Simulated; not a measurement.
## MgHF (built on the sites of a database entry of BaHI): phonon inputs changed

Which inputs matter for the phonons of MgHF (built on the sites of a database entry of BaHI), and which break the run?

Calculated with an electronic-structure code; DFT PBEsol, scalar-relativistic, plane waves, PAW.

Report form: the programs' logs are mostly left out.

The structure was built from a prototype and need not be the compound's stable phase.

### Step 1. Set-up

The structure is tetragonal, space group P4/nmm (No. 129). The conventional cell has a = 3.247 Å, b = 3.247 Å, c = 5.038 Å, α = 90.00°, β = 90.00°, γ = 90.00°. Mg has 5 F at 1.98 to 2.43 Å and 4 H at 1.98 Å nearest. H has 4 Mg at 1.98 Å nearest. F has 5 Mg at 1.98 to 2.43 Å nearest. Farther neighbours and most contacts between anions are not listed.

### Step 2. Zone-centre response

The cell comes from relaxations at this level that are not shown. The zone centre comes first: it holds the modes that light can see, as far as symmetry allows. The response to a homogeneous field gives the Born charges and the dielectric tensor, and its change with displacement the Raman tensors.

File input.yaml:

```yaml
crystal:
  lattice:
    - [3.2471482844, 0.0, 0.0]
    - [0.0, 3.2471482844, 0.0]
    - [0.0, 0.0, 5.0382183931]
  atoms:
    - { symbol: Mg, position: [0.0, 0.5, 0.2243332709] }
    - { symbol: Mg, position: [0.5, 0.0, 0.7756667291] }
    - { symbol: H, position: [0.0, 0.0, 0.0] }
    - { symbol: H, position: [0.5, 0.5, 0.0] }
    - { symbol: F, position: [0.0, 0.5, 0.6168861077] }
    - { symbol: F, position: [0.5, 0.0, 0.3831138923] }
kpoints:
  mp_grid: { grid: [8, 8, 6] }
hamiltonian:
  xc: pbesol
scf:
  occupations: { method: fixed }
output:
  eigenvalues: true
phonons:
  method: dfpt
  dielectric: true
  rigid_motions: translations
  raman: true
```

The run is started by

```
$ dft run input.yaml --threads 8 --pin off --max-ram 14336MiB --backend cpu --events-out ev --progress --plain --runs-dir out
```

Wall time 33 s (8 threads of AMD EPYC 9R45, shared host); peak memory 1.7 GiB.

Numbers from this step:

* gap on the k-mesh: 1.013 eV
* volume per atom: 8.854 Å³
* sum-rule residual before enforcement: 2.15e-4 eV/Å²
* miss of the charge sum rule: 0.002022 e
* estimated error of the dielectric tensor: 0.007232
* estimated error of the Born charges: 0.01108 e
* point group: 4/mmm
* highest optical mode at the zone centre (no LO-TO term): 1348 cm⁻¹
* lowest optical zone-centre mode: -136.2 cm⁻¹
* mean high-frequency dielectric constant: 3.125
* largest Born charge (third of the trace): 2.075 e
* top of the zone-centre spectrum with the field: 1348 cm⁻¹

Without the LO-TO term. Patterns of degenerate modes are one choice out of their space. Modes at Γ, with each element's share of the kinetic energy (negative means imaginary):

| mode | frequency (cm⁻¹) | symmetry | Mg % | H % | F % |
| --- | --- | --- | --- | --- | --- |
| 1 | -136.2 | Eu | 43 | 0 | 57 |
| 2 | -136.2 | Eu | 43 | 0 | 57 |
| 3 | 0.0 | acoustic | 55 | 2 | 43 |
| 4 | 0.0 | acoustic | 55 | 2 | 43 |
| 5 | 0.0 | acoustic | 55 | 2 | 43 |
| 6 | 109.4 | Eg | 93 | 0 | 6 |
| 7 | 109.4 | Eg | 93 | 0 | 6 |
| 8 | 290.6 | Eg | 7 | 0 | 93 |
| 9 | 290.6 | Eg | 7 | 0 | 93 |
| 10 | 382.4 | A2u | 44 | 0 | 55 |
| 11 | 396.4 | A1g | 12 | 0 | 88 |
| 12 | 432.4 | A1g | 88 | 0 | 12 |
| 13 | 865.3 | B1g | 0 | 100 | 0 |
| 14 | 913.1 | Eu | 3 | 97 | 0 |
| 15 | 913.1 | Eu | 3 | 97 | 0 |
| 16 | 1225.2 | A2u | 1 | 98 | 2 |
| 17 | 1348.0 | Eg | 0 | 100 | 0 |
| 18 | 1348.0 | Eg | 0 | 100 | 0 |

Displacements in mode 2 (-136.2 cm⁻¹), the largest set to 1:
```
Mg1 -0.76 -0.14  0.00
Mg2 -0.76 -0.14  0.00
H3  -0.40 -0.07  0.00
H4  -0.40 -0.07  0.00
F5   1.00  0.18  0.00
F6   1.00  0.18  0.00
```

Displacements in mode 9 (290.6 cm⁻¹), the largest set to 1:
```
Mg1 -0.23  0.00  0.00
Mg2  0.23  0.00  0.00
H3  -0.04  0.00  0.00
H4   0.04  0.00  0.00
F5   1.00 -0.01  0.00
F6  -1.00  0.01  0.00
```

Before it was imposed, the acoustic sum rule was missed by 2.1e-4 eV/Å² and the charge sum rule by 0.0020 e. Small misses are needed for a sound result but don't prove that mesh and cutoff are converged. The lowest optical mode is imaginary, 136.2i cm⁻¹, so the energy falls along it.

### Step 3. Phonons on a q mesh

Stability and thermal properties need the whole zone. Linear response on a 4×4×2 q mesh gives force constants as far as a supercell of that size would, and the tensors from the zone-centre run are typed in so that the long-range dipole term is interpolated apart.

input.yaml, the sections that differ from step 2:

```yaml
phonons:
  method: dfpt
  qmesh: [4, 4, 2]
  temperatures: { t_max: 1000, t_step: 50 }
  qpath:
    path:
      - [[0.0, 0.0, 0.0], [0.0, 0.5, 0.0], [0.5, 0.5, 0.0], [0.0, 0.0, 0.0], [0.0, 0.0, 0.5], [0.0, 0.5, 0.5], [0.5, 0.5, 0.5], [0.0, 0.0, 0.5]]
      - [[0.0, 0.5, 0.0], [0.0, 0.5, 0.5]]
      - [[0.5, 0.5, 0.0], [0.5, 0.5, 0.5]]
    npoints: 10
  non_analytic_term:
    high_frequency_dielectric_tensor: [[3.2524, 0.0, 0.0], [0.0, 3.2524, 0.0], [0.0, 0.0, 2.8698]]
    born_effective_charges:
      - { species: Mg, tensor: [[2.0826, 0.0, 0.0], [0.0, 2.0826, 0.0], [0.0, 0.0, 2.0599]] }
      - { species: Mg, tensor: [[2.0826, 0.0, 0.0], [0.0, 2.0826, 0.0], [0.0, 0.0, 2.0599]] }
      - { species: H, tensor: [[-0.8863, 0.0, 0.0], [0.0, -0.8863, 0.0], [0.0, 0.0, -0.6063]] }
      - { species: H, tensor: [[-0.8863, 0.0, 0.0], [0.0, -0.8863, 0.0], [0.0, 0.0, -0.6063]] }
      - { species: F, tensor: [[-1.1963, 0.0, 0.0], [0.0, -1.1963, 0.0], [0.0, 0.0, -1.4535]] }
      - { species: F, tensor: [[-1.1963, 0.0, 0.0], [0.0, -1.1963, 0.0], [0.0, 0.0, -1.4535]] }
    source: "zone-centre run at this cell"
# crystal, kpoints, hamiltonian, scf, output: as in step 2
```

Run time: 59 s. Hardware: 8 threads; peak memory 1.1 GiB; 7 min of CPU time.

This step gave:

| Property | Result |
| --- | --- |
| sum-rule residual before enforcement | 2.14e-4 eV/Å² |
| lowest frequency on the path | -220.8 cm⁻¹ |
| highest frequency on the path or at a solved wavevector | 1415 cm⁻¹ |
| lowest mode on the q mesh (acoustic modes at Γ apart) | -220.8 cm⁻¹ |

Frequencies (cm⁻¹) solved at each irreducible wavevector; negative means imaginary. Frequencies by wavevector, by row:

| q in reciprocal lattice units | star | mode 1 | mode 2 | mode 3 | mode 4 | mode 16 | mode 17 | mode 18 |
| --- | --- | --- | --- | --- | --- | --- | --- | --- |
| 0 0 0 | 1 | -136.2 | -136.2 | 0 | 0 | 1225 | 1348 | 1348 |
| 0 0 -0.5 | 1 | -132.3 | -132.3 | -78.6 | -78.6 | 1326 | 1348 | 1348 |
| 0 0.25 0 | 4 | -67.2 | 36.8 | 80.8 | 81.1 | 1199 | 1312 | 1324 |
| 0 0.25 -0.5 | 4 | -115.9 | -61.4 | 17.2 | 139.2 | 1246 | 1312 | 1323 |
| 0 -0.5 0 | 2 | 82.7 | 82.7 | 95.5 | 95.5 | 1201 | 1264 | 1264 |
| 0 -0.5 -0.5 | 2 | -55.1 | -55.1 | 88.7 | 88.7 | 1201 | 1257 | 1257 |
| 0.25 0.25 0 | 4 | -189.3 | 84.6 | 129.2 | 134.8 | 1167 | 1310 | 1382 |
| 0.25 0.25 -0.5 | 4 | -147.4 | 76.9 | 98 | 99.6 | 1197 | 1291 | 1381 |
| 0.25 -0.5 0 | 4 | -144.8 | -144.8 | 163.8 | 163.8 | 1098 | 1375 | 1375 |
| 0.25 -0.5 -0.5 | 4 | -127.5 | -127.5 | 130.4 | 130.4 | 1104 | 1371 | 1371 |
| -0.5 -0.5 0 | 1 | -220.8 | -220.8 | 211.9 | 211.9 | 1096 | 1415 | 1415 |
| -0.5 -0.5 -0.5 | 1 | -157.5 | -157.5 | 124.8 | 124.8 | 1096 | 1412 | 1412 |

Symmetry leaves 12 wavevectors to solve. The lowest mode among them, the acoustic zeros apart, lies at q = (-0.5, -0.5, 0) and is imaginary, 220.8i cm⁻¹, so the energy falls along it.

### Step 4. Test: a typed displacement of 0.3 Å

The change under test: a typed displacement of 0.3 Å. A short step drowns in force noise and a long one picks up anharmonic terms. Against the base run the input also has finite displacements, to which this key belongs, in place of linear response, in the unit cell, no typed dielectric and Born tensors and a cap on SCF iterations.

input.yaml, the sections that differ from step 3:

```yaml
scf:
  occupations: { method: fixed }
  max_iter: 50
phonons:
  method: fd
  supercell: [1, 1, 1]
  amplitude: 0.3
# crystal, kpoints, hamiltonian, output: as in step 3
```

Run time: 8.8 s. Hardware: 8 threads; peak memory 0.63 GiB; 63 s of CPU time.

This step gave:

```yaml
sum_rule_residual_before_enforcement: 6.87e-4 eV/Å²
```

Without the LO-TO term. Patterns of degenerate modes are one choice out of their space. Modes at Γ, with each element's share of the kinetic energy (negative means imaginary):

| mode | frequency (cm⁻¹) | symmetry | Mg % | H % | F % |
| --- | --- | --- | --- | --- | --- |
| 1 | -136.2 | Eu | 43 | 0 | 57 |
| 2 | -136.2 | Eu | 43 | 0 | 57 |
| 3 | 0.0 | acoustic | 55 | 2 | 43 |
| 4 | 0.0 | acoustic | 55 | 2 | 43 |
| 5 | 0.0 | acoustic | 55 | 2 | 43 |
| 6 | 109.5 | Eg | 93 | 0 | 6 |
| 7 | 109.5 | Eg | 93 | 0 | 6 |
| 8 | 290.6 | Eg | 6 | 0 | 93 |
| 9 | 290.6 | Eg | 6 | 0 | 93 |
| 10 | 382.4 | A2u | 44 | 0 | 55 |
| 11 | 396.4 | A1g | 12 | 0 | 88 |
| 12 | 432.4 | A1g | 88 | 0 | 12 |
| 13 | 865.6 | B1g | 0 | 100 | 0 |
| 14 | 913.2 | Eu | 3 | 97 | 0 |
| 15 | 913.2 | Eu | 3 | 97 | 0 |
| 16 | 1225.4 | A2u | 1 | 98 | 2 |
| 17 | 1348.0 | Eg | 0 | 100 | 0 |
| 18 | 1348.0 | Eg | 0 | 100 | 0 |

With finite displacements and a typed displacement of 0.3 Å in place of linear response, the modes at Γ move by up to 0.3 cm⁻¹. The program judged the typed step too long and went on with 0.01875 Å, as its log says.

### Step 5. Test: first element's mass doubled

The change under test: first element's mass doubled. Force constants stay, and frequencies scale with the masses. Against the base run the input also has a 2×2×2 q mesh and no typed dielectric and Born tensors.

input.yaml, the sections that differ from step 4:

```yaml
scf:
  occupations: { method: fixed }
phonons:
  method: dfpt
  qmesh: [2, 2, 2]
  temperatures: { t_max: 1000, t_step: 50 }
  qpath:
    path:
      - [[0.0, 0.0, 0.0], [0.0, 0.5, 0.0], [0.5, 0.5, 0.0], [0.0, 0.0, 0.0], [0.0, 0.0, 0.5], [0.0, 0.5, 0.5], [0.5, 0.5, 0.5], [0.0, 0.0, 0.5]]
      - [[0.0, 0.5, 0.0], [0.0, 0.5, 0.5]]
      - [[0.5, 0.5, 0.0], [0.5, 0.5, 0.5]]
    npoints: 10
  masses: [{ species: Mg, mass: 48.61 }]
# crystal, kpoints, hamiltonian, output: as in step 4
```

Wall time 23 s (8 threads); peak memory 0.91 GiB.

This step gave:

```
sum-rule residual before enforcement                    : 2.14e-4 eV/Å²
miss of the charge sum rule                             : 3.74e-5 e
lowest frequency on the path                            : -210.9 cm⁻¹
highest frequency on the path or at a solved wavevector : 1418 cm⁻¹
highest optical mode at the zone centre (no LO-TO term) : 1347 cm⁻¹
lowest optical zone-centre mode                         : -120.6 cm⁻¹
mean high-frequency dielectric constant                 : 3.123
top of the zone-centre spectrum with the field          : 1347 cm⁻¹
lowest mode on the q mesh (acoustic modes at Γ apart)   : -210.9 cm⁻¹
```

Frequencies (cm⁻¹) solved at each irreducible wavevector; negative means imaginary. Frequencies by wavevector, by row:

| q in reciprocal lattice units | star | mode 1 | mode 2 | mode 3 | mode 4 | mode 16 | mode 17 | mode 18 |
| --- | --- | --- | --- | --- | --- | --- | --- | --- |
| 0 0 0 | 1 | -120.6 | -120.6 | 0 | 0 | 1223 | 1347 | 1347 |
| 0 0 -0.5 | 1 | -123.1 | -123.1 | -56.1 | -56.1 | 1315 | 1347 | 1347 |
| 0 -0.5 0 | 2 | 58.9 | 58.9 | 83.9 | 83.9 | 1199 | 1262 | 1262 |
| 0 -0.5 -0.5 | 2 | -51.7 | -51.7 | 62.9 | 62.9 | 1199 | 1256 | 1256 |
| -0.5 -0.5 0 | 1 | -210.9 | -210.9 | 157 | 157 | 1096 | 1414 | 1414 |
| -0.5 -0.5 -0.5 | 1 | -148 | -148 | 94.3 | 94.3 | 1096 | 1411 | 1411 |

With first element's mass doubled the lowest optical mode at Γ goes from -136.2 to -120.6 cm⁻¹ and the highest from 1348.0 to 1346.8 cm⁻¹.

### Step 6. Summary of results

* highest optical mode at the zone centre (no LO-TO term), base: 1348 cm⁻¹
* lowest optical zone-centre mode, base: -136 cm⁻¹
* highest optical mode at the zone centre (no LO-TO term), a typed displacement of 0.3 Å: 1348 cm⁻¹
* lowest optical zone-centre mode, a typed displacement of 0.3 Å: -136 cm⁻¹
* highest optical mode at the zone centre (no LO-TO term), first element's mass doubled: 1347 cm⁻¹
* lowest optical zone-centre mode, first element's mass doubled: -121 cm⁻¹

**Reading.** With finite displacements and a typed displacement of 0.3 Å in place of linear response, the modes at Γ move by up to 0.3 cm⁻¹. The program judged the typed step too long and went on with 0.01875 Å, as its log says. With first element's mass doubled the lowest optical mode at Γ goes from -136.2 to -120.6 cm⁻¹ and the highest from 1348.0 to 1346.8 cm⁻¹. The base run itself has imaginary modes: it ran to its end, but the structure is not a minimum. The program warns that the interpolation holds no quadrupole term, so branches close to Γ can be off in this crystal. The starting cell was built on a prototype and not taken from a measurement, so the phase need not exist. These are harmonic frequencies at zero temperature: anharmonic shifts, linewidths and thermal expansion are left out.

[Logs are printed without paths, hosts, clocks, repeated set-up lines and the standing remarks that a program may print on its own settings, such as how far it seeks lower states.]

[Hosts, paths, dates, database ids (printed as entryN), source tags and the programs' standing remarks are cut or masked in the printed files.]
